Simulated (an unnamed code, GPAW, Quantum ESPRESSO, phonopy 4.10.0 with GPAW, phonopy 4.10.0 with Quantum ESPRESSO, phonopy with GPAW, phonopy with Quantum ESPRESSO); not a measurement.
## YAlS3 (Pm-3m): converging finite-displacement phonons

Wanted: convergence of finite-displacement phonons of YAlS3 (Pm-3m).

Calculated with Quantum ESPRESSO 7.5; DFT PBE, scalar-relativistic, plane waves, JTH PAW pseudopotentials (first level).

The structure was built from a prototype and need not be the compound's stable phase.

### 1. The structure

The structure is cubic, space group Pm-3m (No. 221). The conventional cell has a = 4.617 Å, b = 4.617 Å, c = 4.617 Å, α = 90.00°, β = 90.00°, γ = 90.00°. Nearest to Y lie 12 S at 3.26 Å. Nearest to Al lie 6 S at 2.31 Å. S has 2 Al at 2.31 Å and 4 Y at 3.26 Å nearest. Farther neighbours and most contacts between anions are not listed.

Coordinates:

```
Y Al S
1.0
     4.61720    0.00000    0.00000
     0.00000    4.61720    0.00000
     0.00000    0.00000    4.61720
Y Al S
1 1 3
Direct
  0.00000 0.00000 0.00000
  0.50000 0.50000 0.50000
  0.50000 0.50000 0.00000
  0.50000 0.00000 0.50000
  0.00000 0.50000 0.50000
```

### 2. A probe with smearing

A cheap run with smearing and empty bands tells whether the crystal has a gap, which sets the smearing width and the k meshes later on.

This step: DFT PBE, scalar-relativistic, plane waves, PAW; PAW set soft_1 (unnamed code).

Input file input.yaml:

```yaml
crystal:
  lattice:
    - [4.6172, 0.0, 0.0]
    - [0.0, 4.6172, 0.0]
    - [0.0, 0.0, 4.6172]
  atoms:
    - { symbol: "Y", position: [0.0, 0.0, 0.0] }
    - { symbol: Al, position: [0.5, 0.5, 0.5] }
    - { symbol: S, position: [0.5, 0.5, 0.0] }
    - { symbol: S, position: [0.5, 0.0, 0.5] }
    - { symbol: S, position: [0.0, 0.5, 0.5] }
kpoints:
  mp_grid: { grid: [4, 4, 4] }
hamiltonian:
  xc: pbe
  pseudopotentials: { kind: paw, paw: { folder: soft_1 } }
scf:
  occupations: { method: gaussian, width: 0.1 }
output:
  forces: true
  stress: true
  eigenvalues: true
```

On the command line:

```sh
$ dft run input.yaml --threads 4 --pin off --max-ram 9216MiB --backend cpu --events-out ev --progress --plain --runs-dir out
```

Planned after this: relaxing the cell, Quantum ESPRESSO PBE; forces on displaced atoms, Quantum ESPRESSO PBE (own cell); force constants by phonopy, Quantum ESPRESSO PBE (own cell); displaced cells, shift 0.02 Å; from forces to phonons, shift 0.02 Å; side by side: Quantum ESPRESSO PBE JTH PAW 40 (own cell) and GPAW PBE 500, shift 0.02 A; forces on displaced atoms, shift 0.001 Å; force constants by phonopy, shift 0.001 Å; side by side: Quantum ESPRESSO PBE JTH PAW 40 (own cell) and GPAW PBE 500, shift 0.001 A; forces on displaced atoms, shift 0.005 Å; force constants by phonopy, shift 0.005 Å; the two compared: Quantum ESPRESSO PBE JTH PAW 40 (own cell) and GPAW PBE 500, shift 0.005 A; forces on displaced atoms, shift 0.05 Å; from forces to phonons, shift 0.05 Å; side by side: Quantum ESPRESSO PBE JTH PAW 40 (own cell) and GPAW PBE 500, shift 0.05 A; displaced cells, shift 0.1 Å; force constants by phonopy, shift 0.1 Å; the two compared: Quantum ESPRESSO PBE JTH PAW 40 (own cell) and GPAW PBE 500, shift 0.1 A; forces on displaced atoms, shift 0.2 Å; force constants by phonopy, shift 0.2 Å; the two compared: Quantum ESPRESSO PBE JTH PAW 40 (own cell) and GPAW PBE 500, shift 0.2 A; all levels side by side. Settings of the main run: X PBE, P JTH PAW, cutoff 40 Ry, smearing width 0.00735 Ry, 8×8×8 k-mesh, own relaxed cell on, 1×1×1 supercell, displacement 0.02 Å, n displaced cells 3.

Before running: what should come out for the highest and lowest optical mode, Quantum ESPRESSO PBE JTH PAW 40 (own cell)?

Beside shift 0.02 A, shift 0.001 A, shift 0.005 A and shift 0.05 A hold all modes within the tolerance of 4 cm⁻¹, while shift 0.2 A moves one by 26.3 cm⁻¹. Against the plane-wave reference shift 0.02 A misses by 0.46 % of its highest frequency (root mean square), an offset that the series doesn't resolve (program, basis, potentials). With Quantum ESPRESSO PBE the optical modes of YAlS3 at the zone centre run from 161i to 441 cm⁻¹, so the structure is a saddle point at this level.

```
highest and lowest optical mode, Quantum ESPRESSO PBE JTH PAW 40 (own cell) : 441 and -161 cm⁻¹
highest and lowest optical mode, GPAW PBE 500, shift 0.02 A                 : 443 and -164 cm⁻¹
highest and lowest optical mode, GPAW PBE 500, shift 0.001 A                : 442 and -164 cm⁻¹
highest and lowest optical mode, GPAW PBE 500, shift 0.005 A                : 442 and -164 cm⁻¹
highest and lowest optical mode, GPAW PBE 500, shift 0.05 A                 : 444 and -164 cm⁻¹
highest and lowest optical mode, GPAW PBE 500, shift 0.1 A                  : 449 and -163 cm⁻¹
highest and lowest optical mode, GPAW PBE 500, shift 0.2 A                  : 469 and -162 cm⁻¹
highest optical zone-centre mode (no LO-TO term) (first level)              : 440.9 cm⁻¹
```

Every level has imaginary modes at the zone centre, so this structure is a saddle point. All members share one cell. Only the limit of small shifts gives harmonic frequencies; anharmonic terms grow as the square of the shift, soonest in soft modes. Linewidths and thermal expansion are left out. In a metal the frequencies hang on the k mesh and the smearing, most of all near Kohn anomalies. The structure is a hypothetical one, built on a prototype. The electrons are smeared by 0.1 eV in the forces, which acts like an electron temperature; in a metal or semimetal, modes can move by several per cent with it and with the k mesh.

Measured cost of this study's runs, whether or not they are used above (PBE, YAlS3, 5 atoms), on shared hosts:

| program | run | k-mesh | cutoff | supercell | hardware | runs | wall time |
| --- | --- | --- | --- | --- | --- | --- | --- |
| unnamed code | SCF | 4×4×4 | 420 eV | – | 4 threads of Arm Neoverse V1 | 1 | 0.55 s |

[Host names and launcher messages were left out of these logs when they were recorded.]

[Logs are printed without paths, hosts, clocks, repeated set-up lines and the standing remarks that a program may print on its own settings, such as how far it seeks lower states.]

[Hosts, paths, dates, database ids (printed as entryN), source tags and the programs' standing remarks are cut or masked in the printed files.]
